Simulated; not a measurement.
# Simulated STM of V(100)-(3x1)-Br, top site, part 3 of 3

What would an STM show on V(100)-(3x1)-Br, top site at several biases?

Plane-wave DFT, PBE, built-in PAW (the session's first sound run).

So far, work function, upper face (eV): step 2 (relaxation) 4.56; step 3 (band densities for the images) 4.58.

### 4. The same run with other settings

Level of this step: plane-wave DFT, PBE, built-in PAW; Tersoff-Hamann images.

A run with a changed input: it repeats the earlier run that gave the images with kpoints.mp_grid.grid from [8, 20, 1] to [2, 5, 1]; its output block differs too.

File input.yaml:

```yaml
crystal:
  lattice:
    - [9.06, 0.0, 0.0]
    - [0.0, 3.02, 0.0]
    - [0.0, 0.0, 25.8240646544]
  atoms:
    - { symbol: V, position: [0.0, 0.0, 0.3291503531] }
    - { symbol: V, position: [0.33333333, 0.0, 0.3291503531] }
    - { symbol: V, position: [0.66666667, 0.0, 0.3291503531] }
    - { symbol: V, position: [0.16666667, 0.5, 0.3876229453] }
    - { symbol: V, position: [0.5, 0.5, 0.3876229453] }
    - { symbol: V, position: [0.83333333, 0.5, 0.3876229453] }
    - { symbol: V, position: [0.0, 0.0, 0.4445098398] }
    - { symbol: V, position: [0.3339083556, 0.0, 0.4442310936] }
    - { symbol: V, position: [0.6660916444, 0.0, 0.4442310936] }
    - { symbol: V, position: [0.165147893, 0.5, 0.5033233167] }
    - { symbol: V, position: [0.5, 0.5, 0.5039565845] }
    - { symbol: V, position: [0.834852107, 0.5, 0.5033233167] }
    - { symbol: V, position: [0.0, 0.0, 0.5615645206] }
    - { symbol: V, position: [0.323035033, 0.0, 0.5517583012] }
    - { symbol: V, position: [0.676964967, 0.0, 0.5517583012] }
    - { symbol: Br, position: [0.0, 0.0, 0.6522925977] }
kpoints:
  mp_grid: { grid: [2, 5, 1] }
hamiltonian:
  xc: pbe
scf:
  occupations: { method: fermi_dirac, width: 0.05 }
  convergence: { dr2_threshold: 1.0e-09 }
  n_extra_bands: 31
efield:
  axis: 3
  dipole_correction: true
  ramp_position: 0.97
  ramp_width: 0.06
output:
  band_densities: [{ e_range: [-0.7, 0] }, { e_range: [0, 0.7] }]
  write_potential: true
  write_density: true
  volumetric_format: npy
```

Launch:

```sh
$ dft run input.yaml --threads 4 --pin off --max-ram 6144MiB --backend cpu --events-out ev --progress --plain --runs-dir out
```

Numbers of over 12 decimals in the logs are rounded to 6 here.

What it wrote:

```text
[...]
Crystal: 16 atoms, lattice volume = 706.577 Å³
Basis set: ecut = 420 eV, 13699 PW (Γ)
Bands: 132, of which v1, the nominal top of the filled ones, is band 101 counted from 1 (100 counted from 0)
Symmetry: 4 space group operations
[...]
k-points: 6 of 10
[...]
SCF iter   1: F=—  HF=-46462.680197 eV  |F-HF|=—  |Δ(HF+E_count)|=         —  Δρ=1.04e-2  dr2=5.12e0  ethr=1.77e-3  p=-0.074 e·Å  D=-1.91e-2 V/Å  ΔV_dip=0.49 eV  dr2_dipole=1.72e0  V_vac-E_F(+/−)=4.42/3.93 eV  ⟨swp⟩=11.2  Hψ=3850  notcnv=0  defer=2
[...]
SCF iter  14: F=-46462.584696 eV  HF=-46462.584696 eV  |F-HF|=8.73e-11  |Δ(HF+E_count)|=  7.06e-10  Δρ=1.29e-7  dr2=2.03e-10  ethr=1.00e-12  p=-0.104 e·Å  D=-2.66e-2 V/Å  ΔV_dip=0.69 eV  dr2_dipole=3.69e-12  V_vac-E_F(+/−)=4.54/3.85 eV  ⟨swp⟩=12.8  Hψ=2531  notcnv=0
SCF 1 converged in 14 iterations: F = -46462.584696 eV  dr2 = 2.03e-10
[...]
WARN: The output density's exchange-correlation potential varies sharply where the density is thin. Do not read a vacuum level from v_tot or v_xc, or from such a field of the output density. On a cell that repeats whose density bears no net charge and no dipole along the vacuum's axis use v_es (v_loc + v_h of the components); under efield.dipole_correction with no amplitude use v_es + v_field, which holds any externa [...]
SCF converged after 14 iterations
Free energy (F): -46462.584696 eV
[...]
Internal energy: -46462.448215 eV  (E = F + TS)
E sigma→0 (E₀):  -46462.516456 eV
Entropy (-TS):   -0.136481 eV (-8.530 meV/atom)
Fermi energy:    2.282925 eV
Dipole field:    D = -0.026577 V/Å  (p = -0.103776 e·Å, saw-weighted, corrected)
Work function:   Φ+ = 4.5359 eV   Φ− = 3.8496 eV
[...]
--- Band table (eV; the first three rows and the last of 6) ---
  k-point 0: bands = [... 97 lower, 2.2953, 2.3424, 2.3713, 2.3924, 2.5460, 2.5462, 2.6003, 2.6699, ... 27 higher]
  k-point 1: bands = [... 97 lower, 1.9423, 1.9545, 2.0011, 2.0374, 2.3280, 2.4241, 2.5385, 2.5600, ... 27 higher]
  k-point 2: bands = [... 97 lower, 1.7504, 1.8268, 1.8650, 1.9679, 2.0858, 2.1323, 2.7451, 2.8513, ... 27 higher]
  k-point 5: bands = [... 97 lower, 1.8890, 1.9535, 2.1001, 2.1060, 2.2621, 2.3736, 2.5405, 2.5654, ... 27 higher]
--- Band densities, each state counted as filled ---
  window                                       electrons  max residual (eV)  cut levels
  e_range: [-0.7, 0]                           16.400000             2.5e-6           0
  e_range: [0, 0.7]                            17.800000             1.0e-4           0
```

It took 12 s on 4 threads of Intel Xeon 6975P-C (Granite Rapids), shared host; peak memory 2.2 GiB; 47 s of CPU time.

```tsv
quantity	this run	earlier run	difference
work function, upper face (eV)	4.536	4.584	-0.049
work function, lower face (eV)	3.850	3.871	-0.021
dipole along the normal (e·Å)	-0.1038	-0.1079	0.0041
decay constant at -0.7 V (Å⁻¹)	1.334	1.309	0.024
corrugation at -0.7 V, setpoint from 3.5 Å (Å)	1.070	1.112	-0.042
decay constant at +0.7 V (Å⁻¹)	1.180	1.157	0.023
corrugation at +0.7 V, setpoint from 3.5 Å (Å)	0.9377	0.9344	0.0032
```

What moves beyond 0.01 in its unit (for the dipole 0.5 % and 5e-5 e·Å, for corrugations under 0.1 Å a tenth of their size): dipole along the normal (+0.00414 e·Å), work function, upper face (-0.0485 eV), corrugation at -0.7 V, setpoint from 3.5 Å (-0.0419 Å), decay constant at -0.7 V (+0.0242 Å⁻¹) and decay constant at +0.7 V (+0.023 Å⁻¹), among others.

The change shows in the results, which are not taken further.

### 5. A changed input

Another changed input: it repeats the earlier run that gave the images with scf.lower_state_search to off, basis.ecutwfc to 36.7 Ry and kpoints.mp_grid.grid from [8, 20, 1] to [5, 13, 1]; its output block differs too.

Edit input.yaml of step 4 so:

```diff
@@ -23,3 +23,3 @@
 kpoints:
-  mp_grid: { grid: [2, 5, 1] }
+  mp_grid: { grid: [5, 13, 1] }
 hamiltonian:
@@ -30,2 +30,3 @@
   n_extra_bands: 31
+  lower_state_search: "off"
 efield:
@@ -40 +41,3 @@
   volumetric_format: npy
+basis:
+  ecutwfc: "36.7 Ry"
```

What it wrote:

```text
[...]
Crystal: 16 atoms, lattice volume = 706.577 Å³
Basis set: ecut = 499.328938 eV, 17977 PW (Γ)
Bands: 132, of which v1, the nominal top of the filled ones, is band 101 counted from 1 (100 counted from 0)
Symmetry: 4 space group operations
[...]
k-points: 21 of 65
[...]
SCF iter   1: F=—  HF=-46462.682275 eV  |F-HF|=—  |Δ(HF+E_count)|=         —  Δρ=1.10e-2  dr2=6.34e0  ethr=1.77e-3  p=-0.074 e·Å  D=-1.91e-2 V/Å  ΔV_dip=0.49 eV  dr2_dipole=2.18e0  V_vac-E_F(+/−)=4.44/3.95 eV  ⟨swp⟩=10.0  Hψ=12906  notcnv=0  defer=17
[...]
SCF iter  13: F=-46462.571253 eV  HF=-46462.571253 eV  |F-HF|=4.73e-10  |Δ(HF+E_count)|=   1.58e-9  Δρ=1.78e-7  dr2=2.83e-10  ethr=1.00e-12  p=-0.108 e·Å  D=-2.77e-2 V/Å  ΔV_dip=0.72 eV  dr2_dipole=1.15e-12  V_vac-E_F(+/−)=4.59/3.87 eV  ⟨swp⟩=13.3  Hψ=8916  notcnv=0
SCF 1 converged in 13 iterations: F = -46462.571253 eV  dr2 = 2.83e-10
[...]
SCF converged after 13 iterations
Free energy (F): -46462.571253 eV
[...]
Internal energy: -46462.409108 eV  (E = F + TS)
E sigma→0 (E₀):  -46462.490181 eV
Entropy (-TS):   -0.162146 eV (-10.134 meV/atom)
Fermi energy:    2.248622 eV
Dipole field:    D = -0.027720 V/Å  (p = -0.108240 e·Å, saw-weighted, corrected)
Work function:   Φ+ = 4.5872 eV   Φ− = 3.8714 eV
[...]
--- Band table (eV; the first three rows and the last of 21) ---
  k-point 0: bands = [... 97 lower, 2.2676, 2.3291, 2.3611, 2.3753, 2.5160, 2.5170, 2.5835, 2.6559, ... 27 higher]
  k-point 1: bands = [... 97 lower, 2.2242, 2.2448, 2.2921, 2.3712, 2.4115, 2.4596, 2.4907, 2.6359, ... 27 higher]
  k-point 2: bands = [... 97 lower, 2.0667, 2.0992, 2.1153, 2.1586, 2.3694, 2.4399, 2.4665, 2.5577, ... 27 higher]
  k-point 20: bands = [... 97 lower, 1.9821, 2.0701, 2.0998, 2.2050, 2.3875, 2.4296, 2.5481, 2.6290, ... 27 higher]
--- Band densities, each state counted as filled ---
  window                                       electrons  max residual (eV)  cut levels
  e_range: [-0.7, 0]                           17.907692             4.6e-6           0
  e_range: [0, 0.7]                            16.707692             3.7e-4           0
```

It took 55 s on 4 threads; peak memory 4.2 GiB; 3.6 min of CPU time.

```tsv
quantity	this run	earlier run	difference
work function, upper face (eV)	4.587	4.584	0.0027
work function, lower face (eV)	3.871	3.871	5.8e-4
dipole along the normal (e·Å)	-0.1082	-0.1079	-3.2e-4
decay constant at -0.7 V (Å⁻¹)	1.314	1.309	0.0048
corrugation at -0.7 V, setpoint from 3.5 Å (Å)	1.107	1.112	-0.0041
decay constant at +0.7 V (Å⁻¹)	1.153	1.157	-0.0035
corrugation at +0.7 V, setpoint from 3.5 Å (Å)	0.9074	0.9344	-0.027
```

What moves beyond 0.01 in its unit (for the dipole 0.5 % and 5e-5 e·Å, for corrugations under 0.1 Å a tenth of their size): corrugation at +0.7 V, setpoint from 3.5 Å (-0.027 Å).

The change shows in the results, which are not taken further.

### 6. Outcome

```json
{
 "work function": "4.58 eV",
 "filled states, sample bias -0.2 V, setpoint the mean density at 3.5 Å": "corrugation 1.0 Å, highest over Br",
 "filled states, sample bias -0.7 V, setpoint the mean density at 3.5 Å": "corrugation 1.1 Å, highest over Br",
 "filled states, sample bias -1.5 V, setpoint the mean density at 3.5 Å": "corrugation 1.1 Å, highest over Br",
 "empty states, sample bias +0.2 V, setpoint the mean density at 3.5 Å": "corrugation 0.98 Å, highest over Br",
 "empty states, sample bias +0.7 V, setpoint the mean density at 3.5 Å": "corrugation 0.93 Å, highest 1.5 Å off the nearest upper atom (Br)",
 "empty states, sample bias +1.5 V, setpoint the mean density at 3.5 Å": "corrugation 0.51 Å, highest 1.6 Å off the nearest upper atom (Br)"
}
```

**Reading.** The bright spots lie over Br in the filled states and over Br or, by bias and height, over a site between the upper atoms in the empty states, with corrugations from 0.51 to 1.1 Å. Between 3 and 5 Å the density falls as exp(−2κz) with κ from 1.06 to 1.34 Å⁻¹, so the current drops by a factor of 8.4 to 15 per ångström. The Tersoff-Hamann model takes an s-wave tip and leaves out forces between tip and sample. The in-plane cell was held at the value typed in, not relaxed. The main runs have no spin polarisation; a magnetic state could lie lower and would change these results. Spin-orbit coupling is left out.

[Logs are printed without paths, hosts, clocks, repeated set-up lines and the standing remarks that a program may print on its own settings, such as how far it seeks lower states.]

[Hosts, paths, dates, database ids (printed as entryN), source tags and the programs' standing remarks are cut or masked in the printed files.]
